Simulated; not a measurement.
# Photoemission of the MXene Ti3N2 with F ends

Wanted: the XPS lines and the band structure of the MXene Ti3N2 with F ends.

Main program and level: unnamed code; DFT, r2SCAN, plane-wave PAW, default files, scalar-relativistic.

### Step 1. The structure

The cell holds 7 atoms: 2 F, 3 Ti and 2 N. Its edges and angles: a = 3.050 Å, b = 3.050 Å, c = 22.300 Å, α = 90.0°, β = 90.0°, γ = 120.0°. It derives from Ti3N2. How the cell was made: MXene sheet; termination: F; lattice typed at the start. Regions: L1, 1 atom (1 F); L2, 1 atom (1 Ti); L3, 1 atom (1 N); in, 2 atoms (1 Ti and 1 N); rest, 2 atoms (1 Ti and 1 F). Vacuum lies along c.

### Step 2. Relaxing the atoms

Levels and vacuum steps follow bond lengths, so the atoms are relaxed first.

The input, input.yaml:

```yaml
crystal:
  lattice:
    - [3.05, 0.0, 0.0]
    - [-1.525, 2.6413774815, 0.0]
    - [0.0, 0.0, 22.3]
  atoms:
    - { symbol: F, position: [0.666666667, 0.333333333, 0.66367713] }
    - { symbol: Ti, position: [0.333333333, 0.666666667, 0.607623318], spin: -0.6 }
    - { symbol: "N", position: [0.0, 0.0, 0.553811659] }
    - { symbol: Ti, position: [0.666666667, 0.333333333, 0.5], spin: -0.6 }
    - { symbol: "N", position: [0.333333333, 0.666666667, 0.446188341] }
    - { symbol: Ti, position: [0.0, 0.0, 0.392376682], spin: -0.6 }
    - { symbol: F, position: [0.666666667, 0.333333333, 0.33632287] }
magnetization:
  spin_polarized: true
kpoints:
  mp_grid: { grid: [12, 12, 1] }
scf:
  occupations: { method: fermi_dirac, width: 0.05 }
  n_extra_bands: 8
hamiltonian:
  xc: r2scan
  pseudopotentials: { kind: paw }
output:
  forces: true
  write_potential: true
  volumetric_format: []
relax:
  f_tol: 0.03
  max_steps: 45
  cell: { fix: [c, alpha, beta] }
```

Launch:

```bash
dft run input.yaml --threads 8 --pin off --max-ram 12288MiB --backend cpu --events-out ev --progress --plain --runs-dir out
```

Numbers of over 12 decimals in the logs are rounded to 6 here.

Output:

```text
scf.n_extra_bands = 8 over 30 filled bands (N_el = 60.0): the run solves 38 bands
Engine: dft, aarch64-unknown-linux-gnu
Pseudopotentials: kind: paw
Pseudopotential: F, paw, valence charge 7, recommended cutoff 500 eV (meta_gga), F.paw
Pseudopotential: Ti, paw, valence charge 12, recommended cutoff 500 eV (meta_gga), Ti.paw
Pseudopotential: N, paw, valence charge 5, recommended cutoff 500 eV (meta_gga), N.paw
Functional definition: r2SCAN
  parameter k0 = 0.174
  parameter k1 = 0.065
  parameter a1 = 4.9479
  exchange = r2scan_x(k0 = k0, k1 = k1, a1 = a1)
  correlation = r2scan_c
Crystal: 7 atoms, lattice volume = 179.653 Å³
Basis set: ecut = 500 eV, 4593 PW (Γ), exchange–correlation on 96×96×720 points (64 copies of the dense FFT grid, shifted against one another)
Bands: 38, of which v1, the nominal top of the filled ones, is band 30 counted from 1 (29 counted from 0)
Symmetry: 12 space group operations
Space group: P-3m1 (ITA 164), of the structure as read, at distance tolerance 5.6e-5 Å
Magnetic group: BNS 164.85 (UNI 1315), of the structure as read, at distance tolerance 5.6e-5 Å
k-points: 19 of 144
Non-local potential: F, projectors of the file, l = 0: 2, l = 1: 2, l = 2: 1
Non-local potential: Ti, projectors of the file, l = 0: 3, l = 1: 2, l = 2: 3, l = 3: 1
Non-local potential: N, projectors of the file, l = 0: 2, l = 1: 2, l = 2: 1
PAW form: soft (Blöchl's): semilocal exchange-correlation on the pseudo side does not see the compensation charge
PAW frozen core: F, regenerated for the run's functional (the file was generated under x = pbe(κ = 0.804, μ = 0.219515), c = pbe(β = 0.066725))
PAW frozen core: Ti, regenerated for the run's functional (the file was generated under x = pbe(κ = 0.804, μ = 0.219515), c = pbe(β = 0.066725))
PAW frozen core: N, regenerated for the run's functional (the file was generated under x = pbe(κ = 0.804, μ = 0.219515), c = pbe(β = 0.066725))
PAW one-centre angular grid: F, 302 points (default); XC on 160 Gauss nodes
PAW one-centre angular grid: Ti, 590 points (default); XC on 160 Gauss nodes
PAW one-centre angular grid: N, 302 points (default); XC on 160 Gauss nodes
Initial density: superposition of atomic densities (neutral atoms: chi_scale 0, normalization atom)
Starting moments: Σ|m| = 1.8 μB on 3 of 7 sites
Initial wavefunctions: pseudopotential atomic-orbital guess
Functional: x = r2scan, c = r2scan; τ floored in thin density (d = 2e-4 eV/Å³)
SCF iter   1: F=—  HF=-9920.356712 eV  |F-HF|=—  |Δ(HF+E_count)|=         —  Δρ=5.73e-2 (↑4.91e-2 ↓5.73e-2)  dr2=2.99e1  dr2_τ=5.29e-1  dr2_m=1.52e-1  M=-0.939 μB ∫|m|=0.981 μB  β_m=0.63  ethr=3.10e-3  ⟨swp⟩=8.5  Hψ=7067  notcnv=0
Mixer restart at iter 1: flushing history
preconditioner: auto → LDOS  [metal: Δε(μ)=0.055 eV  Ē_g=10.754 eV  σ=0.050 eV  W_gap=0.26  n_scr=16 (ndim 8)  ℏωp=15.7 eV  f_vac=0.564  D(μ)=2.80/eV (n_scr^D=10)]
spin=Collinear: LDOS preconditioning applied to the charge; magnetization (m = ρ↑ − ρ↓) channel mixes plain (no charge-response kernel on spin).
SCF iter   2: F=—  HF=-9915.473171 eV  |F-HF|=—  |Δ(HF+E_count)|=    4.88e0  Δρ=3.09e-2 (↑2.80e-2 ↓3.09e-2)  dr2=1.05e1  dr2_τ=4.16e-2  dr2_m=2.24e-2  M=-0.924 μB ∫|m|=0.963 μB  β_m=0.74  ethr=3.10e-3  ⟨swp⟩=4.3  Hψ=3905  notcnv=0  defer=41  κ⁻¹=1.0e0(r=1)
SCF iter   3: F=—  HF=-9913.219004 eV  |F-HF|=—  |Δ(HF+E_count)|=    2.25e0  Δρ=9.47e-3 (↑9.47e-3 ↓9.25e-3)  dr2=3.02e-1  dr2_τ=1.03e-2  dr2_m=3.57e-3  M=-0.863 μB ∫|m|=0.909 μB  β_m=1.00  ethr=3.10e-3  ⟨swp⟩=4.3  Hψ=3981  notcnv=0  defer=33  κ⁻¹=4.7e-2(r=2)
SCF iter   4: F=—  HF=-9913.286819 eV  |F-HF|=—  |Δ(HF+E_count)|=   6.78e-2  Δρ=5.61e-3 (↑5.61e-3 ↓5.57e-3)  dr2=1.28e-1  dr2_τ=2.40e-3  dr2_m=7.40e-4  M=-0.838 μB ∫|m|=0.875 μB  β_m=1.00  ethr=5.04e-4  ⟨swp⟩=3.2  Hψ=2125  notcnv=0  defer=25  κ⁻¹=2.7e-3(r=3)
SCF iter   5: F=—  HF=-9913.511893 eV  |F-HF|=—  |Δ(HF+E_count)|=         —  Δρ=1.09e-2 (↑9.80e-3 ↓1.09e-2)  dr2=1.55e-2  dr2_τ=9.08e-3  dr2_m=1.72e-1  M=-1.438 μB ∫|m|=1.763 μB  β_m=1.00  ethr=2.13e-4  ⟨swp⟩=3.5  Hψ=2754  notcnv=0  defer=25  κ⁻¹=2.7e-3(r=3)
SCF iter   6: F=—  HF=-9913.390725 eV  |F-HF|=—  |Δ(HF+E_count)|=   1.21e-1  Δρ=1.85e-3 (↑1.60e-3 ↓1.85e-3)  dr2=1.24e-2  dr2_τ=3.10e-4  dr2_m=1.35e-3  M=-1.455 μB ∫|m|=1.849 μB  β_m=1.00  ethr=8.33e-5  ⟨swp⟩=3.6  Hψ=3057  notcnv=0  defer=25  κ⁻¹=2.7e-3(r=3)
SCF iter   7: F=—  HF=-9913.389693 eV  |F-HF|=—  |Δ(HF+E_count)|=   1.03e-3  Δρ=7.81e-4 (↑7.00e-4 ↓7.81e-4)  dr2=1.06e-3  dr2_τ=4.27e-5  dr2_m=4.69e-4  M=-1.485 μB ∫|m|=1.912 μB  β_m=1.00  ethr=2.06e-5  ⟨swp⟩=2.8  Hψ=2924  notcnv=0  defer=20  κ⁻¹=8.2e-5(r=4)
SCF iter   8: F=—  HF=-9913.390154 eV  |F-HF|=—  |Δ(HF+E_count)|=   4.61e-4  Δρ=4.22e-4 (↑2.84e-4 ↓4.22e-4)  dr2=3.03e-4  dr2_τ=7.93e-6  dr2_m=8.93e-5  M=-1.514 μB ∫|m|=1.957 μB  β_m=1.00  ethr=1.76e-6  ⟨swp⟩=2.4  Hψ=2667  notcnv=0  defer=21  κ⁻¹=2.4e-5(r=5)
SCF iter   9: F=—  HF=-9913.390154 eV  |F-HF|=—  |Δ(HF+E_count)|=   6.75e-7  Δρ=1.71e-4 (↑1.71e-4 ↓1.62e-4)  dr2=7.49e-5  dr2_τ=1.09e-6  dr2_m=4.14e-6  M=-1.526 μB ∫|m|=1.979 μB  β_m=1.00  ethr=5.05e-7  ⟨swp⟩=2.3  Hψ=2549  notcnv=0  defer=21  κ⁻¹=2.1e-6(r=6)
SCF iter  10: F=—  HF=-9913.390392 eV  |F-HF|=—  |Δ(HF+E_count)|=   2.37e-4  Δρ=1.04e-4 (↑9.82e-5 ↓1.04e-4)  dr2=2.69e-5  dr2_τ=3.56e-7  dr2_m=6.00e-7  M=-1.521 μB ∫|m|=1.975 μB  β_m=1.00  ethr=1.25e-7  ⟨swp⟩=2.5  Hψ=2608  notcnv=0  defer=21  κ⁻¹=6.3e-7(r=7)
SCF iter  11: F=—  HF=-9913.390496 eV  |F-HF|=—  |Δ(HF+E_count)|=   1.04e-4  Δρ=5.70e-5 (↑4.18e-5 ↓5.70e-5)  dr2=6.28e-6  dr2_τ=1.33e-7  dr2_m=1.04e-6  M=-1.517 μB ∫|m|=1.971 μB  β_m=1.00  ethr=4.48e-8  ⟨swp⟩=2.3  Hψ=2633  notcnv=0  defer=21  κ⁻¹=6.8e-8(r=8)
SCF iter  12: F=—  HF=-9913.390501 eV  |F-HF|=—  |Δ(HF+E_count)|=   4.50e-6  Δρ=2.92e-5 (↑1.95e-5 ↓2.92e-5)  dr2=3.39e-6  dr2_τ=5.38e-8  dr2_m=3.28e-7  M=-1.516 μB ∫|m|=1.969 μB  β_m=1.00  ethr=1.05e-8  ⟨swp⟩=2.9  Hψ=2782  notcnv=0  defer=21  κ⁻¹=3.5e-8(r=8)
SCF iter  13: F=—  HF=-9913.390502 eV  |F-HF|=—  |Δ(HF+E_count)|=   1.01e-6  Δρ=1.29e-5 (↑1.17e-5 ↓1.29e-5)  dr2=2.86e-7  dr2_τ=6.84e-9  dr2_m=8.50e-8  M=-1.517 μB ∫|m|=1.969 μB  β_m=1.00  ethr=5.65e-9  ⟨swp⟩=2.0  Hψ=2069  notcnv=0  defer=21  κ⁻¹=8.9e-7(r=8)
SCF iter  14: F=—  HF=-9913.390503 eV  |F-HF|=—  |Δ(HF+E_count)|=   1.65e-6  Δρ=4.85e-6 (↑3.73e-6 ↓4.85e-6)  dr2=5.64e-8  dr2_τ=1.03e-9  dr2_m=6.50e-9  M=-1.518 μB ∫|m|=1.971 μB  β_m=1.00  ethr=4.77e-10  ⟨swp⟩=3.0  Hψ=2826  notcnv=0  defer=21  κ⁻¹=3.9e-6(r=8)
[...]
SCF iter   2: F=—  HF=-9913.594633 eV  |F-HF|=—  |Δ(HF+E_count)|=   2.46e-4  Δρ=4.06e-5 (↑3.65e-5 ↓4.06e-5)  dr2=1.02e-5  dr2_τ=5.64e-7  dr2_m=9.28e-8  M=-1.189 μB ∫|m|=1.560 μB  β_m=1.00  ethr=3.27e-8  ⟨swp⟩=3.3  Hψ=3023  notcnv=0  κ⁻¹=1.0e0(r=1)
SCF iter   3: F=—  HF=-9913.594643 eV  |F-HF|=—  |Δ(HF+E_count)|=   9.55e-6  Δρ=2.39e-5 (↑2.35e-5 ↓2.39e-5)  dr2=3.32e-6  dr2_τ=9.50e-8  dr2_m=4.06e-8  M=-1.189 μB ∫|m|=1.560 μB  β_m=1.00  ethr=1.70e-8  ⟨swp⟩=2.0  Hψ=1770  notcnv=0  κ⁻¹=4.1e-3(r=2)
SCF iter   4: F=—  HF=-9913.594650 eV  |F-HF|=—  |Δ(HF+E_count)|=   6.87e-6  Δρ=1.08e-5 (↑1.07e-5 ↓1.08e-5)  dr2=3.35e-7  dr2_τ=2.94e-8  dr2_m=6.82e-9  M=-1.189 μB ∫|m|=1.560 μB  β_m=1.00  ethr=5.53e-9  ⟨swp⟩=2.5  Hψ=2596  notcnv=0  κ⁻¹=1.0e-3(r=3)
SCF iter   5: F=—  HF=-9913.594651 eV  |F-HF|=—  |Δ(HF+E_count)|=   1.23e-6  Δρ=8.53e-6 (↑8.46e-6 ↓8.53e-6)  dr2=1.94e-7  dr2_τ=1.92e-8  dr2_m=2.71e-9  M=-1.189 μB ∫|m|=1.560 μB  β_m=1.00  ethr=5.58e-10  ⟨swp⟩=2.3  Hψ=2270  notcnv=0  κ⁻¹=6.0e-5(r=4)
SCF iter   6: F=—  HF=-9913.594652 eV  |F-HF|=—  |Δ(HF+E_count)|=   1.33e-6  Δρ=4.43e-6 (↑4.27e-6 ↓4.43e-6)  dr2=1.03e-7  dr2_τ=4.08e-9  dr2_m=4.36e-10  M=-1.189 μB ∫|m|=1.560 μB  β_m=1.00  ethr=3.23e-10  ⟨swp⟩=2.5  Hψ=2234  notcnv=0  κ⁻¹=1.5e-5(r=5)
SCF iter   7: F=—  HF=-9913.594653 eV  |F-HF|=—  |Δ(HF+E_count)|=   2.79e-7  Δρ=2.15e-6 (↑2.03e-6 ↓2.15e-6)  dr2=3.25e-8  dr2_τ=6.06e-10  dr2_m=8.46e-11  M=-1.189 μB ∫|m|=1.560 μB  β_m=1.00  ethr=1.72e-10  ⟨swp⟩=2.2  Hψ=1891  notcnv=0  κ⁻¹=9.1e-6(r=6)
SCF iter   8: F=—  HF=-9913.594653 eV  |F-HF|=—  |Δ(HF+E_count)|=   2.56e-8  Δρ=4.69e-7 (↑4.69e-7 ↓4.53e-7)  dr2=5.96e-10  dr2_τ=2.33e-11  dr2_m=5.91e-11  M=-1.189 μB ∫|m|=1.560 μB  β_m=1.00  ethr=5.42e-11  ⟨swp⟩=2.2  Hψ=2088  notcnv=0  κ⁻¹=3.9e-6(r=7)
SCF iter   9: F=—  HF=-9913.594653 eV  |F-HF|=—  |Δ(HF+E_count)|=   3.33e-9  Δρ=2.40e-7 (↑1.99e-7 ↓2.40e-7)  dr2=2.05e-10  dr2_τ=4.16e-12  dr2_m=7.14e-12  M=-1.189 μB ∫|m|=1.560 μB  β_m=1.00  ethr=1.00e-12  ⟨swp⟩=3.1  Hψ=2897  notcnv=0  κ⁻¹=1.4e-6(r=8)
SCF iter  10: F=—  HF=-9913.594653 eV  |F-HF|=—  |Δ(HF+E_count)|=   2.87e-9  Δρ=8.08e-8 (↑8.08e-8 ↓7.72e-8)  dr2=2.14e-11  dr2_τ=4.10e-13  dr2_m=2.17e-13  M=-1.189 μB ∫|m|=1.560 μB  β_m=1.00  ethr=1.00e-12  ⟨swp⟩=2.4  Hψ=2162  notcnv=0  κ⁻¹=2.6e-6(r=8)
SCF iter  11: F=-9913.594653 eV  HF=-9913.594653 eV  |F-HF|=6.00e-11  |Δ(HF+E_count)|=   1.37e-9  Δρ=7.96e-8 (↑7.96e-8 ↓4.02e-8)  dr2=4.08e-11  dr2_τ=3.71e-13  dr2_m=1.48e-12  M=-1.189 μB ∫|m|=1.560 μB  ethr=1.00e-12  ⟨swp⟩=7.2  Hψ=8135  notcnv=0
the starting moments were not kept: 1 of 3 ended reversed and 2 kept their direction, counting a site from 0.1 of the cell's largest site moment. The largest reversed, site 3 (counted from 0, in the order of the report's site_moments_mub), started with -0.6 μB and closes at +1.3e-1 μB in its sphere.
SCF 6 converged in 11 iterations: F = -9913.594653 eV  dr2 = 4.08e-11
relax step   6: F+E_penalty+E_count = -9913.59465256 eV  Δ(F+E_penalty+E_count) = +1.056e-3 eV  max|allowed force component| = 1.129e-2 eV/Å  Δτ_max = 0.0000 Å  P = -0.010 GPa  Ω = 176.669 Å³  fix = [c, alpha, beta]  reactions: c -0.018 GPa  stress off target by 6.15e-3 GPa on what of the cell is left free  SCF on the basis re-selected at this cell (its energy is not comparable with the rows above)  (11 SCF iters)
basis re-selected at this cell: Δ(F+E_penalty+E_count) = +1.056e-3 eV, ΔP = +0.002 GPa vs the last step (what re-selecting the basis moved, of the pressure what is left beyond the Pulay correction that the steps carried, after the strain that the cell walked since its last selection, with what the two solves' SCF thresholds leave and, on support functions, any second-order correction that the steps lacked; it is no m [...]
WARN: The output density's exchange-correlation potential varies sharply where the density is thin. Do not read a vacuum level from v_tot or v_xc, or from such a field of the output density. On a cell that repeats whose density bears no net charge and no dipole along the vacuum's axis use v_es (v_loc + v_h of the components); under efield.dipole_correction with no amplitude use v_es + v_field, which holds any externa [...]
SCF converged after 11 iterations
Stability not checked: this state was not tested for a lower state beside it, because the mixer in use, unlike msr1, does not test its closes by its own steps (another_mixer; see scf.mixing.algorithm and scf.lower_state_search)
Magnetization: -1.1891 μB (29.4054 up, 30.5946 down)
Absolute magnetization: 1.5606 μB (∫|ρ↑−ρ↓|, with the PAW one-centre terms)
Spin contamination: 0.0642 ħ² per cell (⟨S²⟩ above its minimum at these occupations)
Per-site moments (μB) at R_I (Å): [(-0.014276, 0.881257), (-0.452722, 0.845343), (-0.018513, 0.845343), (0.133564, 0.884957), (-0.018513, 0.845343), (-0.452722, 0.845343), (-0.014276, 0.881257)]
Free energy (F): -9913.594653 eV
Harris-Foulkes:  -9913.594653 eV  (|F-HF|=6.00e-11)
Internal energy: -9913.568903 eV  (E = F + TS)
E sigma→0 (E₀):  -9913.581778 eV
Entropy (-TS):   -0.025750 eV (-3.679 meV/atom)
Fermi energy:    3.416095 eV
--- Per-component energies (eV) ---
  E_band       = -1147.485459
  E_kinetic    = 1507.890257
  E_local      = -65155.376217  (includes V_loc(G=0)·N_el)
  E_nonlocal   = 256.719445
  E_hartree    = 31857.597757
  E_xc         = -562.349312
  E_vxc        = -807.927769  (∫ρ·V_xc dr)
  E_paw        = -3834.296328  (= ΣΔE_a)
  E_vpaw       = -718.456002  (= ΣTr[D̂ρ^β])
  E_aug_tail   = 0.002523  (compensation charges beyond the density's cutoff)
  E_vtau       = 54.467430  (kinetic-family band-sum trace: ∫τ·v_τ [+ j·A + Jᵃ·Aᵃ] dr)
  E_ewald      = 26017.125254
  E_core_change = -0.882284  (= ΣΔE_core)
  E_smearing   = -0.025750  (= −TS)
  E_closure    = -0.000000  (closes the sum)
  Σ components = -9913.594653   (vs F -9913.594653, Δ=0.00e0)
--- Forces (eV/Å), atoms counted from 1 ---
  atom   1  F      0.00000000    -0.00000000     0.00265429
  atom   2  Ti     0.00000000     0.00000000    -0.01129200
  atom   3  N      0.00000000    -0.00000000     0.00539328
  atom   4  Ti    -0.00000000     0.00000000     0.00000000
  atom   5  N      0.00000000     0.00000000    -0.00539328
  atom   6  Ti    -0.00000000    -0.00000000     0.01129200
  atom   7  F      0.00000000     0.00000000    -0.00265429
  max |Σ_I F_I| component: 6.48e-17 eV/Å
--- Stress (GPa, compression-positive) ---
       -0.006149      -0.000000      -0.000000
        0.000000      -0.006149       0.000000
       -0.000000       0.000000      -0.018233
  P = ⅓ Tr σ = -0.0102 GPa (-0.102 kbar)
--- Band table (eV; the first three rows and the last of 38) ---
  k-point 0 ↑: bands = [... 26 lower, -0.8199, -0.8199, 2.9549, 2.9549, 3.1344, 4.2529, 4.2529, 4.5681, ... 4 higher]
  k-point 1 ↑: bands = [... 26 lower, -1.0918, -0.9118, 2.7747, 3.0882, 3.2164, 4.1851, 4.3208, 4.4449, ... 4 higher]
  k-point 2 ↑: bands = [... 26 lower, -1.2851, -1.1155, 2.2922, 3.4474, 3.4849, 4.0744, 4.4404, 4.5155, ... 4 higher]
  k-point 18 ↓: bands = [... 26 lower, -2.2205, -2.2205, 3.2674, 3.2674, 3.5729, 3.9053, 3.9053, 3.9642, ... 4 higher]
--- Relaxed structure (5 steps of the walk, 5 accepted, 1 SCFs on fresh bases) ---
  F+E_penalty+E_count = -9913.59465256 eV   max|allowed force component| = 1.129e-2 eV/Å   (the final SCF, on the basis selected at the relaxed cell)
  cell:  # Å, volume = 176.6694 Å³
    - [3.024565, 0.0, 0]
    - [-1.512282, 2.619350, 0]
    - [0, 0, 22.3]
  atoms:
    - { symbol: F, position: [0.666667, 0.333333, 0.659175] }
    - { symbol: Ti, position: [0.333333, 0.666667, 0.603983] }
    - { symbol: N, position: [1.2084060123489919e-17, -2.907726968487035e-17, 0.555887] }
    - { symbol: Ti, position: [0.666667, 0.333333, 0.500000] }
    - { symbol: N, position: [0.333333, 0.666667, 0.444113] }
    - { symbol: Ti, position: [1.2084060123489913e-17, -2.907726968487035e-17, 0.396017] }
    - { symbol: F, position: [0.666667, 0.333333, 0.340825] }
```

The job ended after 97 s (8 threads of Arm Neoverse N1, shared host; peak memory 1.4 GiB).

Relaxation path:

| step | energy less that of the first step (eV) | largest force component (eV/Å) | pressure (GPa) | volume (Å³) |
| --- | --- | --- | --- | --- |
| 1 | 0.0000 | 1.1367 | -3.61 | 179.65 |
| 2 | -0.1675 | 0.6825 | -0.91 | 176.98 |
| 3 | -0.2020 | 0.1400 | 0.39 | 175.48 |
| 4 | -0.2051 | 0.0251 | 0.13 | 176.53 |
| 5 | -0.2052 | 0.0113 | -0.01 | 176.67 |
| 6* | -0.2041 | 0.0113 | -0.01 | 176.67 |

Relaxation steps marked * repeat the geometry before them on a plane-wave basis chosen anew for their cell, so energy and pressure can jump there.

Forces are held to the 12 operations that the run works with; a distortion that breaks them can't arise in this run.

| cell as run | before | after | change |
| --- | --- | --- | --- |
| a (Å) | 3.050 | 3.025 | -0.8 % |
| b (Å) | 3.050 | 3.025 | -0.8 % |

The atoms that moved most (Å, along periodic axes as changes of fractional coordinates times the final cell, across vacuum about the mean position):

| atom | dx | dy | dz | length |
| --- | --- | --- | --- | --- |
| F7 | 0.000 | 0.000 | 0.100 | 0.100 |
| F1 | 0.000 | 0.000 | -0.100 | 0.100 |
| Ti6 | 0.000 | 0.000 | 0.081 | 0.081 |
| Ti2 | 0.000 | 0.000 | -0.081 | 0.081 |
| N3 | 0.000 | 0.000 | 0.046 | 0.046 |
| N5 | 0.000 | 0.000 | -0.046 | 0.046 |

Numbers from this step:

| Quantity | Value |
| --- | --- |
| free energy | -9913.5947 eV |
| energy at zero smearing | -9913.5818 eV |
| smearing term TS | 0.02575 eV |
| Fermi energy | 3.416 eV |
| magnetization | -1.189 μB |
| absolute magnetization | 1.561 μB |
| site moments | -0.01428, -0.4527, -0.01851, 0.1336, -0.01851, -0.4527, -0.01428 μB |
| symmetry operations | 12 |
| pressure | -0.01018 GPa |
| work function, upper face | 4.122 eV |
| work function, lower face | 4.122 eV |

The relaxation ends with a largest force component of 0.011 eV/Å.

(Continued in part 2 of 4.)

[Logs are printed without paths, hosts, clocks, repeated set-up lines and the standing remarks that a program may print on its own settings, such as how far it seeks lower states.]

[Hosts, paths, dates, database ids (printed as entryN), source tags and the programs' standing remarks are cut or masked in the printed files.]

[Maps of the electrostatic potential energy from the program leave out the sawtooth potential of an applied field or a dipole correction, so their vacuum need not be flat; work functions include it.]
